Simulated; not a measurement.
# Dielectric response of BaO (110) films

Wanted: ε of rocksalt BaO (110) by finite fields on slabs, and the band edges against the vacuum where run.

Calculated with an electronic-structure code; plane-wave DFT, PBE, built-in PAW, in the first sound run; inputs show where later runs differ.

## 1. Starting point

The cell holds 10 atoms: 5 Ba and 5 O. Its edges and angles: a = 3.917 Å, b = 5.540 Å, c = 25.835 Å, α = 90.0°, β = 90.0°, γ = 90.0°. It derives from BaO (rocksalt BaO). Vacuum lies along c.

Structure file:

```cif
data_structure
_symmetry_space_group_name_H-M 'P 1'
_symmetry_Int_Tables_number 1
_cell_length_a 3.9174
_cell_length_b 5.5400
_cell_length_c 25.8347
_cell_angle_alpha 90.000
_cell_angle_beta 90.000
_cell_angle_gamma 90.000
_cell_volume 560.67
loop_
_atom_site_label
_atom_site_type_symbol
_atom_site_fract_x
_atom_site_fract_y
_atom_site_fract_z
_atom_site_occupancy
Ba1 Ba 0.50000 0.50000 0.34837 1
O2 O 0.50000 0.00000 0.34837 1
Ba3 Ba 0.00000 0.00000 0.42418 1
O4 O 0.00000 0.50000 0.42418 1
Ba5 Ba 0.50000 0.50000 0.50000 1
O6 O 0.50000 0.00000 0.50000 1
Ba7 Ba 0.00000 0.00000 0.57582 1
O8 O 0.00000 0.50000 0.57582 1
Ba9 Ba 0.50000 0.50000 0.65163 1
O10 O 0.50000 0.00000 0.65163 1
```

## 2. Relaxing the film, 10 atoms, units 5

The structure is relaxed first, because levels and dipoles at a surface follow the positions of the outer atoms.

input.yaml

```yaml
crystal:
  lattice:
    - [3.91737157, 0.0, 0.0]
    - [0.0, 5.54, 0.0]
    - [0.0, 0.0, 25.8347431355]
  atoms:
    - { symbol: Ba, position: [0.5, 0.5, 0.3483680853] }
    - { symbol: O, position: [0.5, 0.0, 0.3483680853] }
    - { symbol: Ba, position: [0.0, 0.0, 0.4241840426] }
    - { symbol: O, position: [0.0, 0.5, 0.4241840426] }
    - { symbol: Ba, position: [0.5, 0.5, 0.5] }
    - { symbol: O, position: [0.5, 0.0, 0.5] }
    - { symbol: Ba, position: [0.0, 0.0, 0.5758159574] }
    - { symbol: O, position: [0.0, 0.5, 0.5758159574] }
    - { symbol: Ba, position: [0.5, 0.5, 0.6516319147] }
    - { symbol: O, position: [0.5, 0.0, 0.6516319147] }
kpoints:
  mp_grid: { grid: [8, 6, 1] }
hamiltonian:
  xc: pbe
scf:
  occupations: { method: fixed }
  convergence: { dr2_threshold: 1.0e-09 }
efield:
  axis: 3
  dipole_correction: true
  ramp_position: 0.97
  ramp_width: 0.06
relax:
  f_tol: 0.003
  max_steps: 100
output:
  write_potential: true
  write_density: true
  volumetric_format: npy
```

On the command line:

```bash
$ dft run input.yaml --threads 8 --pin off --max-ram 12288MiB --backend cpu --events-out ev --progress --plain --runs-dir out
```

Numbers of over 12 decimals in the logs are rounded to 6 here.

The program printed:

```text
Engine: dft, aarch64-unknown-linux-gnu
Pseudopotentials: kind: paw
Pseudopotential: Ba, paw, valence charge 10, recommended cutoff 420 eV (normal), Ba.paw
Pseudopotential: O, paw, valence charge 6, recommended cutoff 420 eV (normal), O.paw
Functional definition: PBE
  parameter kappa = 0.804
  parameter beta = 0.066725
  exchange = pbe_x(kappa = kappa, mu = beta*pi^2/3)
  correlation = pbe_c(beta = beta)
Crystal: 10 atoms, lattice volume = 560.672 Å³
Basis set: ecut = 420 eV, 10997 PW (Γ), exchange–correlation on 54×80×360 points (8 copies of the dense FFT grid, shifted against one another)
Bands: 50, of which v1, the nominal top of the filled ones, is band 40 counted from 1 (39 counted from 0)
Symmetry: 4 space group operations
k-points: 20 of 48
Non-local potential: Ba, projectors of the file, l = 0: 3, l = 1: 2, l = 2: 2, l = 3: 2
Non-local potential: O, projectors of the file, l = 0: 2, l = 1: 2, l = 2: 1
PAW form: soft (Blöchl's): semilocal exchange-correlation on the pseudo side does not see the compensation charge
PAW one-centre angular grid: Ba, 194 points (default); XC on 64 Gauss nodes
PAW one-centre angular grid: O, 110 points (default); XC on 64 Gauss nodes
Initial density: superposition of atomic densities (neutral atoms: chi_scale 0, normalization atom), corrected by the library's trained network
Initial wavefunctions: pseudopotential atomic-orbital guess
Functional: x = pbe(κ = 0.804, μ = 0.219515), c = pbe(β = 0.066725)
SCF iter   1: F=—  HF=-32595.082506 eV  |F-HF|=—  |Δ(HF+E_count)|=         —  Δρ=1.98e-3  dr2=5.47e-2  ethr=1.77e-3  p=0.000 e·Å  D=2.18e-14 V/Å  ΔV_dip=-0.00 eV  dr2_dipole=1.03e-9  V_vac-E_F(+/−)=3.14/3.14 eV  ⟨swp⟩=7.0  Hψ=4814  notcnv=0  defer=159
efield: sawtooth ramp at fractional position 0.9700 (set: `efield.ramp_position`, or a place that a band, a saddle search or an elastic batch's reference lends), width 0.0600; the density the first Hamiltonian is built on has a dipole p = 0.000 e·Å; the dipole correction subtracts the counter field D = 2.18e-14 V/Å, which shifts the + side's vacuum level by -0.00 eV against the − side's; the planar-averaged density in the ramp window peaks in size at 5.7e-6 e/Å³
preconditioner: auto → Resta (q_TF=auto, 1.972 Å⁻¹)  ε∞=2.4  [insulator: Δε(μ)=1.606 eV  Ē_g=11.256 eV  n_scr=64 (ndim 8)  ℏωp=13.1 eV  f_vac=0.567  ε∞_Penn≈2.4  vacuum switching on, ρ_ref=9.2e-3 e/Å³]
SCF iter   2: F=—  HF=-32595.087631 eV  |F-HF|=—  |Δ(HF+E_count)|=   5.13e-3  Δρ=2.82e-3  dr2=4.36e-2  ethr=6.83e-5  p=0.000 e·Å  D=6.07e-6 V/Å  ΔV_dip=-0.00 eV  dr2_dipole=1.99e-9  V_vac-E_F(+/−)=3.01/3.01 eV  ⟨swp⟩=4.4  Hψ=2232  notcnv=0  defer=159
density mixer auto → msr1: gapped (density of states about μ 0.17 of a free-electron gas's, 64 screened modes)
SCF iter   3: F=—  HF=-32595.081103 eV  |F-HF|=—  |Δ(HF+E_count)|=   6.53e-3  Δρ=4.00e-4  dr2=2.03e-3  ethr=5.45e-5  p=0.000 e·Å  D=1.97e-6 V/Å  ΔV_dip=-0.00 eV  dr2_dipole=1.10e-10  V_vac-E_F(+/−)=3.08/3.08 eV  ⟨swp⟩=2.4  Hψ=1635  notcnv=0  defer=160
SCF iter   4: F=—  HF=-32595.082360 eV  |F-HF|=—  |Δ(HF+E_count)|=   1.26e-3  Δρ=2.10e-4  dr2=3.90e-4  ethr=2.54e-6  p=-0.000 e·Å  D=-1.73e-6 V/Å  ΔV_dip=0.00 eV  dr2_dipole=4.23e-11  V_vac-E_F(+/−)=3.05/3.05 eV  ⟨swp⟩=3.8  Hψ=1513  notcnv=0  defer=161
SCF iter   5: F=—  HF=-32595.082522 eV  |F-HF|=—  |Δ(HF+E_count)|=   1.63e-4  Δρ=1.59e-4  dr2=1.43e-4  ethr=4.88e-7  p=-0.000 e·Å  D=-8.79e-7 V/Å  ΔV_dip=0.00 eV  dr2_dipole=3.34e-11  V_vac-E_F(+/−)=3.04/3.04 eV  ⟨swp⟩=2.9  Hψ=1662  notcnv=0  defer=160
SCF iter   6: F=—  HF=-32595.082509 eV  |F-HF|=—  |Δ(HF+E_count)|=   1.38e-5  Δρ=4.08e-5  dr2=8.25e-6  ethr=1.79e-7  p=-0.000 e·Å  D=-2.62e-7 V/Å  ΔV_dip=0.00 eV  dr2_dipole=2.00e-13  V_vac-E_F(+/−)=3.04/3.04 eV  ⟨swp⟩=2.2  Hψ=1620  notcnv=0  defer=157
SCF iter   7: F=—  HF=-32595.082519 eV  |F-HF|=—  |Δ(HF+E_count)|=   1.00e-5  Δρ=1.08e-5  dr2=8.19e-7  ethr=1.03e-8  p=-0.000 e·Å  D=-4.53e-7 V/Å  ΔV_dip=0.00 eV  dr2_dipole=1.19e-11  V_vac-E_F(+/−)=3.04/3.04 eV  ⟨swp⟩=2.4  Hψ=1587  notcnv=0  defer=148
SCF iter   8: F=—  HF=-32595.082557 eV  |F-HF|=—  |Δ(HF+E_count)|=   3.81e-5  Δρ=8.14e-6  dr2=3.62e-7  ethr=1.02e-9  p=0.000 e·Å  D=1.91e-7 V/Å  ΔV_dip=-0.00 eV  dr2_dipole=4.75e-12  V_vac-E_F(+/−)=3.04/3.04 eV  ⟨swp⟩=2.1  Hψ=1680  notcnv=0  defer=140
SCF iter   9: F=—  HF=-32595.082557 eV  |F-HF|=—  |Δ(HF+E_count)|=   5.84e-8  Δρ=1.93e-6  dr2=1.88e-8  ethr=4.52e-10  p=-0.000 e·Å  D=-6.70e-9 V/Å  ΔV_dip=0.00 eV  dr2_dipole=2.54e-13  V_vac-E_F(+/−)=3.04/3.04 eV  ⟨swp⟩=2.0  Hψ=1485  notcnv=0  defer=141
SCF iter  10: F=—  HF=-32595.082557 eV  |F-HF|=—  |Δ(HF+E_count)|=   5.73e-9  Δρ=4.72e-7  dr2=1.22e-9  ethr=2.35e-11  p=0.000 e·Å  D=2.96e-8 V/Å  ΔV_dip=-0.00 eV  dr2_dipole=5.30e-13  V_vac-E_F(+/−)=3.04/3.04 eV  ⟨swp⟩=2.0  Hψ=1486  notcnv=0  defer=141
SCF iter  11: F=—  HF=-32595.082557 eV  |F-HF|=—  |Δ(HF+E_count)|=   1.50e-9  Δρ=4.96e-7  dr2=1.46e-9  ethr=1.25e-12  p=-0.000 e·Å  D=-1.95e-7 V/Å  ΔV_dip=0.00 eV  dr2_dipole=1.03e-11  V_vac-E_F(+/−)=3.04/3.04 eV  ⟨swp⟩=9.0  Hψ=6030  notcnv=0
SCF iter  12: F=-32595.082557 eV  HF=-32595.082557 eV  |F-HF|=2.55e-11  |Δ(HF+E_count)|=  1.67e-10  Δρ=1.04e-7  dr2=6.34e-11  ethr=1.25e-12  p=0.000 e·Å  D=7.42e-8 V/Å  ΔV_dip=-0.00 eV  dr2_dipole=3.90e-13  V_vac-E_F(+/−)=3.04/3.04 eV  ⟨swp⟩=7.4  Hψ=5899  notcnv=0
SCF 1 converged in 12 iterations: F = -32595.082557 eV  dr2 = 6.34e-11
  greatest PAW one-centre occupation: 0.955 electrons in one spin orbital (limit 2), on the Ba atom at site 2 (counted from 0), in its partial waves of l = 0
relax step   1: F+E_penalty+E_count = -32595.08255672 eV  Δ(F+E_penalty+E_count) = +0.000e0 eV  max|allowed force component| = 1.029e0 eV/Å  Δτ_max = 0.0000 Å  (12 SCF iters, accepted)
Initial density: handed on by an earlier stage of this run
Initial wavefunctions: those handed on with the density
iter 1 solved again at ethr=1.32e-3 eV; its pass at ethr=3.10e-3 eV (dr2=1.05e0 eV) is discarded
SCF iter   1: F=—  HF=-32595.887773 eV  |F-HF|=—  |Δ(HF+E_count)|=         —  Δρ=8.58e-3  dr2=1.05e0  ethr=1.32e-3  p=0.000 e·Å  D=7.42e-8 V/Å  ΔV_dip=-0.00 eV  dr2_dipole=2.39e-13  V_vac-E_F(+/−)=3.29/3.29 eV  ⟨swp⟩=1.0  Hψ=4271  notcnv=0  defer=113
[...]
relax step   6: F+E_penalty+E_count = -32595.59140312 eV  Δ(F+E_penalty+E_count) = -2.174e-4 eV  max|allowed force component| = 1.100e-2 eV/Å  Δτ_max = 0.0124 Å  (9 SCF iters, accepted)
SCF iter   1: F=—  HF=-32595.591514 eV  |F-HF|=—  |Δ(HF+E_count)|=         —  Δρ=1.43e-4  dr2=3.58e-4  ethr=3.63e-6  p=-0.000 e·Å  D=-1.56e-7 V/Å  ΔV_dip=0.00 eV  dr2_dipole=6.72e-12  V_vac-E_F(+/−)=2.60/2.60 eV  ⟨swp⟩=3.4  Hψ=1714  notcnv=0  defer=160
efield: sawtooth ramp at fractional position 0.9700 (set: `efield.ramp_position`, or a place that a band, a saddle search or an elastic batch's reference lends), width 0.0600; the density the first Hamiltonian is built on has a dipole p = -0.000 e·Å; the dipole correction subtracts the counter field D = -1.56e-7 V/Å, which shifts the + side's vacuum level by +0.00 eV against the − side's; the planar-averaged density in the ramp window peaks in size at 2.6e-7 e/Å³
preconditioner: auto → Resta (q_TF=auto, 1.972 Å⁻¹)  ε∞=2.4  [insulator: Δε(μ)=1.374 eV  Ē_g=10.987 eV  n_scr=64 (ndim 8)  ℏωp=13.1 eV  f_vac=0.574  ε∞_Penn≈2.4  vacuum switching on, ρ_ref=8.8e-3 e/Å³]
SCF iter   2: F=—  HF=-32595.591431 eV  |F-HF|=—  |Δ(HF+E_count)|=   8.31e-5  Δρ=7.54e-5  dr2=4.56e-5  ethr=4.47e-7  p=0.000 e·Å  D=2.90e-7 V/Å  ΔV_dip=-0.00 eV  dr2_dipole=3.48e-13  V_vac-E_F(+/−)=2.60/2.60 eV  ⟨swp⟩=2.0  Hψ=1284  notcnv=0  defer=156  κ⁻¹=1.0e0(r=1)
density mixer auto → broyden: gapped, where msr1 would fit the directions that read negative (density of states about μ 0.16 of a free-electron gas's, 64 screened modes)
SCF iter   3: F=—  HF=-32595.591428 eV  |F-HF|=—  |Δ(HF+E_count)|=   2.49e-6  Δρ=5.38e-5  dr2=1.72e-5  ethr=5.70e-8  p=0.000 e·Å  D=1.65e-7 V/Å  ΔV_dip=-0.00 eV  dr2_dipole=5.41e-16  V_vac-E_F(+/−)=2.60/2.60 eV  ⟨swp⟩=2.0  Hψ=1471  notcnv=0  defer=66  κ⁻¹=2.0e-1(r=2)
SCF iter   4: F=—  HF=-32595.591424 eV  |F-HF|=—  |Δ(HF+E_count)|=   4.22e-6  Δρ=1.59e-5  dr2=1.77e-6  ethr=2.15e-8  p=0.000 e·Å  D=1.45e-7 V/Å  ΔV_dip=-0.00 eV  dr2_dipole=8.92e-15  V_vac-E_F(+/−)=2.60/2.60 eV  ⟨swp⟩=2.0  Hψ=1466  notcnv=0  defer=66  κ⁻¹=9.1e-3(r=3)
SCF iter   5: F=—  HF=-32595.591460 eV  |F-HF|=—  |Δ(HF+E_count)|=   3.63e-5  Δρ=4.58e-6  dr2=1.11e-7  ethr=2.21e-9  p=0.000 e·Å  D=1.66e-7 V/Å  ΔV_dip=-0.00 eV  dr2_dipole=4.77e-17  V_vac-E_F(+/−)=2.60/2.60 eV  ⟨swp⟩=2.4  Hψ=1648  notcnv=0  defer=66  κ⁻¹=3.0e-4(r=4)
SCF iter   6: F=—  HF=-32595.591460 eV  |F-HF|=—  |Δ(HF+E_count)|=   4.58e-8  Δρ=1.87e-6  dr2=2.45e-8  ethr=1.39e-10  p=0.000 e·Å  D=1.66e-7 V/Å  ΔV_dip=-0.00 eV  dr2_dipole=4.74e-15  V_vac-E_F(+/−)=2.60/2.60 eV  ⟨swp⟩=2.0  Hψ=1553  notcnv=0  defer=66  κ⁻¹=7.8e-5(r=5)
SCF iter   7: F=—  HF=-32595.591460 eV  |F-HF|=—  |Δ(HF+E_count)|=  8.26e-10  Δρ=6.86e-7  dr2=3.02e-9  ethr=3.07e-11  p=0.000 e·Å  D=1.59e-7 V/Å  ΔV_dip=-0.00 eV  dr2_dipole=2.87e-17  V_vac-E_F(+/−)=2.60/2.60 eV  ⟨swp⟩=2.0  Hψ=1575  notcnv=0  defer=66  κ⁻¹=7.5e-6(r=6)
SCF iter   8: F=—  HF=-32595.591460 eV  |F-HF|=—  |Δ(HF+E_count)|=   1.40e-9  Δρ=3.19e-7  dr2=1.51e-9  ethr=1.25e-12  p=0.000 e·Å  D=1.58e-7 V/Å  ΔV_dip=-0.00 eV  dr2_dipole=2.04e-15  V_vac-E_F(+/−)=2.60/2.60 eV  ⟨swp⟩=7.8  Hψ=5881  notcnv=0  κ⁻¹=9.8e-7(r=7)
SCF iter   9: F=-32595.591460 eV  HF=-32595.591460 eV  |F-HF|=1.49e-10  |Δ(HF+E_count)|=  1.64e-10  Δρ=7.27e-8  dr2=2.67e-11  ethr=1.25e-12  p=0.000 e·Å  D=1.66e-7 V/Å  ΔV_dip=-0.00 eV  dr2_dipole=2.59e-16  V_vac-E_F(+/−)=2.60/2.60 eV  ⟨swp⟩=7.0  Hψ=5235  notcnv=0
SCF 7 converged in 9 iterations: F = -32595.591460 eV  dr2 = 2.67e-11
relax step   7: F+E_penalty+E_count = -32595.59146013 eV  Δ(F+E_penalty+E_count) = -5.700e-5 eV  max|allowed force component| = 5.039e-4 eV/Å  Δτ_max = 0.0040 Å  (9 SCF iters, accepted)
NSCF: frozen V_eff on 20 k-points
the band table was solved once a step of the walk had ended and its energy, with any forces and stress, was formed, with the checks that follow a solve (5858 applications of the Hamiltonian). They found nothing against the state; the energy, forces and stress were not computed again (output.eigenvalues in the input reference)
WARN: The output density's exchange-correlation potential varies sharply where the density is thin. Do not read a vacuum level from v_tot or v_xc, or from such a field of the output density. On a cell that repeats whose density bears no net charge and no dipole along the vacuum's axis use v_es (v_loc + v_h of the components); under efield.dipole_correction with no amplitude use v_es + v_field, which holds any externa [...]
SCF converged after 9 iterations
Stability not checked: this state was not tested for a lower state beside it, because the mixer in use, unlike msr1, does not test its closes by its own steps (another_mixer; see scf.mixing.algorithm and scf.lower_state_search)
Free energy (F): -32595.591460 eV
Harris-Foulkes:  -32595.591460 eV  (|F-HF|=1.49e-10)
Internal energy: -32595.591460 eV  (E = F + TS)
E sigma→0 (E₀):  -32595.591460 eV
Fermi energy:    1.808940 eV
Dipole field:    D = 0.000000 V/Å  (p = 0.000000 e·Å, saw-weighted, corrected)
Work function:   Φ+ = 2.5967 eV   Φ− = 2.5966 eV
Levels:          The Fermi level and band energies are counted from a zero that moves with the ramp; work functions are not
--- Per-component energies (eV) ---
  E_band       = -659.730733
  E_kinetic    = 1719.938026
  E_local      = -48171.214723  (includes V_loc(G=0)·N_el)
  E_nonlocal   = 525.428559
  E_hartree    = 23389.600345
  E_xc         = -1217.330615
  E_vxc        = -1159.199970  (∫ρ·V_xc dr)
  E_paw        = -26916.804572  (= ΣΔE_a)
  E_vpaw       = -353.895298  (= ΣTr[D̂ρ^β])
  E_aug_tail   = 0.011857  (compensation charges beyond the density's cutoff)
  E_efield     = 0.000000  (sawtooth field / dipole correction)
  E_vefield    = -0.000000  (∫n·V_field dr)
  E_ewald      = 18074.779664
  E_smearing   = -0.000000  (= −TS)
  E_closure    = -0.000000  (closes the sum)
  Σ components = -32595.591460   (vs F -32595.591460, Δ=0.00e0)
--- Forces (eV/Å), atoms counted from 1 ---
  atom   1  Ba     0.00000000    -0.00000000    -0.00040232
  atom   2  O      0.00000000    -0.00000000    -0.00019008
  atom   3  Ba     0.00000000     0.00000000     0.00005687
  atom   4  O      0.00000000    -0.00000000    -0.00050130
  atom   5  Ba     0.00000000    -0.00000000    -0.00000418
  atom   6  O      0.00000000     0.00000000     0.00000168
  atom   7  Ba     0.00000000    -0.00000000    -0.00005886
  atom   8  O      0.00000000     0.00000000     0.00050394
  atom   9  Ba     0.00000000     0.00000000     0.00040288
  atom  10  O      0.00000000     0.00000000     0.00019147
  max |Σ_I F_I| component: 9.88e-8 eV/Å
--- Band table (eV; the first three rows and the last of 20) ---
  k-point 0: bands = [... 36 lower, 1.3733, 1.4706, 1.5096, 1.7176, 3.1886, 3.3255, 3.5738, 4.4486, ... 6 higher]
  k-point 1: bands = [... 36 lower, 1.2338, 1.2943, 1.4013, 1.6927, 3.3116, 3.4373, 3.6302, 4.5817, ... 6 higher]
  k-point 2: bands = [... 36 lower, 0.8194, 1.2415, 1.3194, 1.6444, 3.5990, 3.7197, 3.7500, 4.7592, ... 6 higher]
  k-point 19: bands = [... 36 lower, 1.1668, 1.4203, 1.5887, 1.6837, 4.9448, 5.0066, 5.3839, 5.5878, ... 6 higher]
--- Relaxed structure (7 steps of the walk, 6 accepted, 0 SCFs on fresh bases) ---
  F+E_penalty+E_count = -32595.59146013 eV   max|allowed force component| = 5.039e-4 eV/Å
  atoms:
    - { symbol: Ba, position: [0.500000, 0.500000, 0.350024] }
    - { symbol: O, position: [0.500000, 2.355460341168319e-18, 0.357467] }
    - { symbol: Ba, position: [0.0, -9.133253046811199e-19, 0.420656] }
    - { symbol: O, position: [0.0, 0.500000, 0.416152] }
    - { symbol: Ba, position: [0.500000, 0.500000, 0.500000] }
    - { symbol: O, position: [0.500000, 0, 0.500000] }
    - { symbol: Ba, position: [0.0, 9.133246926089579e-19, 0.579344] }
    - { symbol: O, position: [0.0, 0.500000, 0.583848] }
    - { symbol: Ba, position: [0.500000, 0.500000, 0.649976] }
    - { symbol: O, position: [0.500000, -2.355461731569622e-18, 0.642533] }
```

The job ended after 60 s (8 threads of Arm Neoverse V1, shared host; peak memory 1.6 GiB; 7.8 min of CPU time).

The steps of the relaxation:

```csv
step,energy less that of the first step (eV),largest force component (eV/Å)
1,0.0000,1.0294
2,-0.4365,0.5886
3,-0.3721,0.7555
4,-0.5055,0.1496
5,-0.5086,0.0242
6,-0.5088,0.0110
7,-0.5089,0.0005
```

Relaxation step 3 was tried and not accepted.

Forces are held to the 4 operations that the run works with; a distortion that breaks them can't arise in this run.

The atoms that moved most (Å):

| atom | dx | dy | dz | length |
| --- | --- | --- | --- | --- |
| O10 | 0.000 | 0.000 | -0.235 | 0.235 |
| O2 | 0.000 | 0.000 | 0.235 | 0.235 |
| O4 | 0.000 | 0.000 | -0.208 | 0.208 |
| O8 | 0.000 | 0.000 | 0.208 | 0.208 |
| Ba3 | 0.000 | 0.000 | -0.091 | 0.091 |
| Ba7 | 0.000 | 0.000 | 0.091 | 0.091 |
| Ba9 | 0.000 | 0.000 | -0.043 | 0.043 |
| Ba1 | 0.000 | 0.000 | 0.043 | 0.043 |

This step gave:

- gap on the k-mesh: 1.380 eV
- dipole along the normal: 4.75e-7 e·Å
- ionisation energy, upper face: 2.597 eV
- electron affinity, upper face: 1.217 eV

Running mean over 1.959 Å of the planar mean; the ramp of the sawtooth is left out. The electron's electrostatic potential energy less the highest filled level by z:

```
z (Å)  electron's electrostatic potential energy less the highest filled level (eV)
    4                                                                          2.60
    5                                                                          2.59
    6                                                                          2.57
    7                                                                          2.33
    8                                                                        -0.246
    9                                                                         -3.91
   10                                                                         -5.10
   11                                                                         -4.13
   12                                                                         -3.78
   13                                                                         -4.29
   14                                                                         -3.73
   15                                                                         -4.25
   16                                                                         -5.05
   17                                                                         -3.59
   18                                                                         0.459
   19                                                                          2.42
   20                                                                          2.58
   21                                                                          2.59
   22                                                                          2.60
```

The relaxation took 7 steps and lowered the energy by 0.51 eV; the largest force on the free atoms ends at 5.0e-4 eV/Å.

The gap is 1.38 eV, with the valence edge 2.60 eV and the conduction edge 1.22 eV under the upper vacuum level.

(Continued in part 2 of 5.)

[Logs are printed without paths, hosts, clocks, repeated set-up lines and the standing remarks that a program may print on its own settings, such as how far it seeks lower states.]

[Hosts, paths, dates, database ids (printed as entryN), source tags and the programs' standing remarks are cut or masked in the printed files.]

[Maps of the electrostatic potential energy from the program leave out the sawtooth potential of an applied field or a dipole correction, so their vacuum need not be flat; planar profiles and work functions include it.]
